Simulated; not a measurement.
# WS2 on MoS2: bands of a van der Waals stack, part 2 of 2

On which sheet do the band edges of WS2 on MoS2 lie? Spin–orbit coupling is left out of the bands unless a step names it.

DFT, PBE, plane-wave PAW, default files, scalar-relativistic.

So far: The structure; Bands by sheet.

### 2. Bands by sheet (continued)

This run's widths, added to any smearing of the DOS itself: Gaussian 0.3 eV, Lorentzian 0.05 eV plus 0.03 an eV of depth. Intensity against binding energy, zero at the valence-band maximum; values in % of the maximum within 13 eV:

```csv
binding energy (eV),21.2 eV,150 eV,1486.7 eV,5950 eV,9251.7 eV
-1,0.773,0.672,0.533,0.362,0.303
0,10.6,5.28,7.47,5.66,4.56
1,92.6,49.3,62.0,41.0,32.5
2,85.3,97.9,45.9,25.4,20.3
3,61.4,52.8,36.0,21.8,17.2
4,62.2,61.6,39.4,24.7,21.0
5,43.5,46.1,26.5,16.6,14.0
6,51.5,50.7,31.9,22.4,19.5
7,4.22,4.93,2.91,2.21,2.01
8,1.01,1.44,1.06,0.864,0.811
9,0.524,1.19,1.03,0.928,0.904
10,0.331,1.57,1.52,1.46,1.46
11,0.231,3.34,3.49,3.47,3.48
12,-,22.9,26.0,26.1,26.1
13,-,77.7,77.9,78.8,79.4
14,-,20.2,19.6,21.5,22.8
15,-,6.32,5.75,6.41,6.92
16,-,1.47,1.41,1.49,1.55
```

Maxima picked by a test of local sharpness, so broad peaks and shoulders can be missing; peaks within 0.45 eV of a curve's cut are left out. Valence peaks, by row:

```csv
photon energy (eV),binding energy (eV),height (% of the maximum within 13 eV),main shell,its share (%)
21.2,5.653,71.35,S 3p,44.9
21.2,4.453,73.53,S 3p,49
21.2,3.553,100,S 3p,46.89
21.2,2.203,91.35,S 3p,53.63
21.2,0.9527,93.73,W 5d,51.44
150,12.7,94.86,S 3s,93.99
150,5.653,64.49,S 3p,85.59
150,4.503,78.96,S 3p,81.67
150,3.553,92.85,S 3p,87.88
150,2.103,100,S 3p,90.23
1487,12.65,100,S 3s,85.06
1487,5.653,43.33,W 5d,45.28
1487,4.453,48.25,W 5d,44.35
1487,3.553,58.1,W 5d,45.84
1487,2.203,51,W 5d,43.5
1487,0.9527,63.24,W 5d,59.91
5950,12.65,100,S 3s,88.36
5950,5.753,27.75,W 5d,65.71
5950,4.503,33.49,W 5d,58.62
5950,3.553,34.32,W 5d,69.84
5950,2.253,29.85,W 5d,68.16
5950,0.9027,42.37,W 5d,81.26
9252,12.65,100,S 3s,90.04
9252,5.753,23.44,W 5d,62.49
9252,4.503,29.04,W 5d,54.29
9252,3.553,27.26,W 5d,70.63
9252,2.253,23.79,W 5d,68.71
9252,0.9027,33.67,W 5d,82.12
```

The planar mean, electrostatic potential oscillates, so the rows of the table below give means over windows of 1 Å about each position, cut where the curve ends. Its maxima inside the range that stand out by 2 % of the span (Å: eV): 7.4: -6.54, 9.2: -6.61, 11.7: 5.10, 14.0: -6.92, 15.9: -6.77. Its minima: 6.9: -8.25, 8.3: -19.0, 9.8: -8.27, 13.6: -8.32, 15.0: -17.9, 16.4: -8.28.

From the valence-band maximum. The planar mean, electrostatic potential by z; means over each step:

z (Å), planar mean, electrostatic potential (eV) and a bar from the least value:
```
        0        5.6 ##############################
        1        5.6 ##############################
        2        5.6 ##############################
        3        5.6 ##############################
        4        5.6 ##############################
        5        5.3 ##############################
        6       -0.1 ######################
        7       -7.6 ###########
        8      -14.3 ##
        9      -10.5 #######
       10       -6.8 #############
       11        3.1 ##########################
       12        4.5 ############################
       13       -4.1 ################
       14       -8.3 ###########
       15      -15.7 
       16       -8.2 ###########
       17       -4.0 ################
       18        4.7 #############################
       19        5.5 ##############################
       20        5.6 ##############################
       21        5.6 ##############################
       22        5.6 ##############################
       23        5.6 ##############################
```

The intensity has structure finer than the step of the table below, so its rows give means over 1 eV, whole bins alone (the curve runs from -16.7 to 1.47 eV). Peaks (eV: height): S K-beta -3.6: 91.1, -2.0: 99.8; S K-beta, E along x -3.5: 97.7; S K-beta, E along y -3.5: 97.7; S K-beta, E along z -4.3: 103, -2.0: 126; S L2,3 -12.6: 99.7.

Shapes are the site's partial DOS without matrix elements, which overweights lines from ligand s bands. Intensity against emission energy less the core level's binding energy, zero at the valence-band maximum; means over each step; values in % of the unpolarised maximum:

```csv
emission energy less the core level's binding energy (eV),S K-beta,"S K-beta, E along x","S K-beta, E along y","S K-beta, E along z","S L2,3",W L-beta5,Mo L-beta2
-16,0.535,0.504,0.504,0.599,1.46,10.6,3.13
-15,0.942,0.833,0.833,1.16,6.06,13.9,4.96
-14,1.94,1.76,1.76,2.29,21.2,17.9,9.38
-13,3.23,2.99,2.99,3.72,74.7,21.5,17.4
-12,2.10,1.89,1.89,2.52,36.9,23.1,17.1
-11,1.44,1.41,1.41,1.50,3.85,23.7,10.3
-10,1.74,1.76,1.76,1.70,1.42,25.7,8.25
-9,2.58,2.66,2.66,2.41,0.770,30.8,9.42
-8,4.72,4.99,4.99,4.18,0.524,40.0,13.8
-7,14.5,16.0,16.0,11.6,0.782,53.8,26.0
-6,51.2,56.8,56.8,39.9,2.69,70.2,53.9
-5,69.0,69.8,69.8,67.4,4.50,85.0,76.6
-4,84.7,80.5,80.5,93.0,6.39,95.4,92.6
-3,82.4,85.9,85.9,75.4,1.97,99.6,99.2
-2,93.5,81.8,81.8,117,3.23,97.2,95.9
-1,53.9,44.6,44.6,72.6,1.64,87.3,91.0
0,15.0,12.4,12.4,20.4,0.396,70.0,52.6
```

Recipe: projected DOS times atomic cross section and asymmetry factor (linear light, 0° from the polarisation), occupied states only, Fermi edge at 300 K, a Lorentzian width of 0.05 eV growing by 0.03 eV per eV of binding energy, and a resolution of 0.3 eV. Each atom is damped by exp[−depth/(λ cos θ)], θ = 0° from the normal, λ from the universal curve. Curves are cut 10 eV under the photon energy, above any shell that the free atom's threshold puts out of reach, or at the lower edge of the window: 11.2 eV at 21.2 eV, 16.8 eV at 150 eV, 16.8 eV at 1486.7 eV, 16.8 eV at 5950 eV and 16.8 eV at 9251.7 eV. A star in tables and legends marks shells that hold the states left over by the projection (1.2 % of the filled ones), a stand-in for orbitals that the files don't project on. Matrix elements of the solid and inelastic losses aren't modelled, nor non-dipole terms, which matter above 3 keV.

How the area divides among the shells (%):

```csv
shell,21.2 eV,150 eV,1486.7 eV,5950 eV,9251.7 eV
S 3s,0.0,28.6,35.5,47.7,53.1
S 3p,44.6,63.6,15.7,4.3,2.9
W 6s,0.0,0.3,0.9,2.8,4.4
W 5d,36.7,4.1,33.3,38.8,34.1
Mo 5s,0.0,0.1,0.5,1.4,2.0
Mo 4d,18.4,3.2,13.9,4.4,2.8
```

Regions along c: top from 11.7 to 23.3 Å, bottom from 0.0 to 11.7 Å.

States with weight above 0.08 nearest the zero at K of the zone, within the window kept, -5.3 to 2.9 eV (levels that the program groups as degenerate share a row):

```csv
E (eV),"weight, total","weight, top","weight, bottom"
-3.84,1.00,0.31,0.69
-3.43,1.00,0.93,0.07
-3.25,1.00,0.07,0.93
-2.73,1.00,0.52,0.48
-2.35,1.00,0.47,0.53
-0.35,1.00,0.01,0.99
-0.13,1.00,0.99,0.01
1.41,1.00,0.00,1.00
1.79,1.00,1.00,0.00
2.65,1.00,0.09,0.91
```

States with weight above 0.08 nearest the zero at Γ of the zone, within the window kept, -5.3 to 2.9 eV (levels that the program groups as degenerate share a row):

```csv
E (eV),"weight, total","weight, top","weight, bottom"
-2.94,2.00,0.10,1.90
-2.63,1.00,0.58,0.41
-1.90,1.00,0.41,0.58
-1.81,2.00,0.00,2.00
-1.70,2.00,2.00,0.00
-0.52,1.00,0.36,0.64
0.00,1.00,0.64,0.36
2.48,2.00,0.01,1.99
2.71,2.00,0.09,1.91
2.82,2.00,1.93,0.07
```

States with weight above 0.08 nearest the zero at M of the zone, within the window kept, -5.3 to 2.9 eV (levels that the program groups as degenerate share a row):

```csv
E (eV),"weight, total","weight, top","weight, bottom"
-3.51,1.00,0.09,0.91
-2.52,1.00,0.56,0.44
-2.10,1.00,0.44,0.56
-1.35,1.00,0.95,0.05
-1.27,1.00,0.05,0.95
-1.13,1.00,0.69,0.31
-0.90,1.00,0.31,0.69
1.98,1.00,0.00,1.00
2.48,1.00,0.01,0.99
2.83,1.00,1.00,0.00
```

The largest force component on a free atom is 0.113 eV/Å, so the geometry isn't quite at rest for these settings.

### 3. Another try

In this try the input is made faulty on purpose, to show what that does.

This step: DFT, PBE, plane-wave PAW, default files, scalar-relativistic; changed: basis.ecutwfc = "400 K", scf.max_iter = 50.

input.yaml reads:

```yaml
crystal:
  lattice:
    - [3.159, 0.0, 0.0]
    - [-1.5795, 2.7357742506, 0.0]
    - [0.0, 0.0, 23.3615070246]
  atoms:
    - { symbol: S, position: [0.0, 0.0, 0.7094353439] }
    - { symbol: W, position: [0.6666666667, 0.3333333333, 0.6419726869] }
    - { symbol: S, position: [0.0, 0.0, 0.5745825421] }
    - { symbol: S, position: [0.0, 0.0, 0.4236038927] }
    - { symbol: Mo, position: [0.6666666667, 0.3333333333, 0.3566636886] }
    - { symbol: S, position: [0.0, 0.0, 0.2896460629] }
kpoints:
  mp_grid: { grid: [12, 12, 1] }
scf:
  occupations: { method: fermi_dirac, width: 0.02 }
  n_extra_bands: 8
  max_iter: 50
hamiltonian:
  xc: pbe
  pseudopotentials: { kind: paw }
output:
  forces: true
  write_potential: true
  volumetric_format: []
  dos:
    projected: true
    de: 0.05
    e_range: [-30, 12]
    method: { smearing: { sigma: 0.12, scheme: gaussian } }
efield:
  axis: 3
  dipole_correction: true
basis:
  ecutwfc: "400 K"
```

Launch:

```bash
> dft run input.yaml --threads 4 --pin off --max-ram 8192MiB --backend cpu --events-out ev --progress --plain --runs-dir out
```

Numbers of over 12 decimals in the logs are rounded to 6 here.

What it wrote:

```text
Error: inconsistent input (scf.n_extra_bands, basis.ecutwfc, kpoints): n_bands = 34 exceeds the smallest per-k basis n_pw = 0 (k-point 1, counted from 0 among those solved) — raise basis.ecutwfc
```

Elapsed: 0.15 s, on 4 threads of Intel Xeon at 2.80GHz (Skylake/Cascade Lake), shared host; peak memory 0.11 GiB.

The run ended with an error.

The program's message: “Error: inconsistent input (scf.n_extra_bands, basis.ecutwfc, kpoints): n_bands = 34 exceeds the smallest per-k basis n_pw = 0 (k-point 1, counted from 0 among those solved) — raise basis.ecutwfc”

The change that led to it: basis.ecutwfc = "400 K".

### 4. Summary of results

| Property | Result |
| --- | --- |
| least gap of the main run, on its meshes and path | 1.41 eV |
| ionisation potential, upper and lower face | 5.56 and 5.58 eV |
| strongest listed peak within 13 eV of the zero, at 1486.7 eV | 12.7 eV binding, mostly S 3s |
| strongest listed peak within 13 eV of the zero, at 21.2 eV | 3.6 eV binding, led by S 3p |
| W 5d centre of the filled part | -3.90 eV (4.9 states an atom) |

In words: WS2 on MoS2 has a gap of 1.41 eV. The valence top lies on both sheets and the conduction bottom on MoS2, so the sheets' states mix at an edge. Spin–orbit coupling, left out in this run, lifts the valence top at K by tenths of an eV in such sheets and can change this order. At 21.2 eV the valence spectrum has its highest listed peaks within 10.8 eV at 1.0 eV (W 5d), 2.2 eV (S 3p), 3.6 eV (mixed, S 3p leading), 4.5 eV (mixed, S 3p leading) and 5.7 eV (mixed, S 3p leading). At 1486.7 eV the valence spectrum has its highest listed peaks within 13 eV at 1.0 eV (W 5d), 2.2 eV (mixed, W 5d leading), 3.6 eV (mixed, W 5d leading), 4.5 eV (mixed, W 5d leading) and 12.7 eV (S 3s). The shell named is the one with most of the intensity, cross sections included, not always the one with most states there. In the main run, from 1486.7 eV towards hard X-rays the S 3s share grows by 18 points, as its cross section falls more slowly with photon energy than those of the shells it gains on. Spin–orbit coupling is left out, which matters for the heavy atoms here. Semilocal Kohn–Sham gaps are too small.

[Logs are printed without paths, hosts, clocks, repeated set-up lines and the standing remarks that a program may print on its own settings, such as how far it seeks lower states.]

[Hosts, paths, dates, database ids (printed as entryN), source tags and the programs' standing remarks are cut or masked in the printed files.]

[Maps of the electrostatic potential energy from the program leave out the sawtooth potential of an applied field or a dipole correction, so their vacuum need not be flat; work functions include it.]
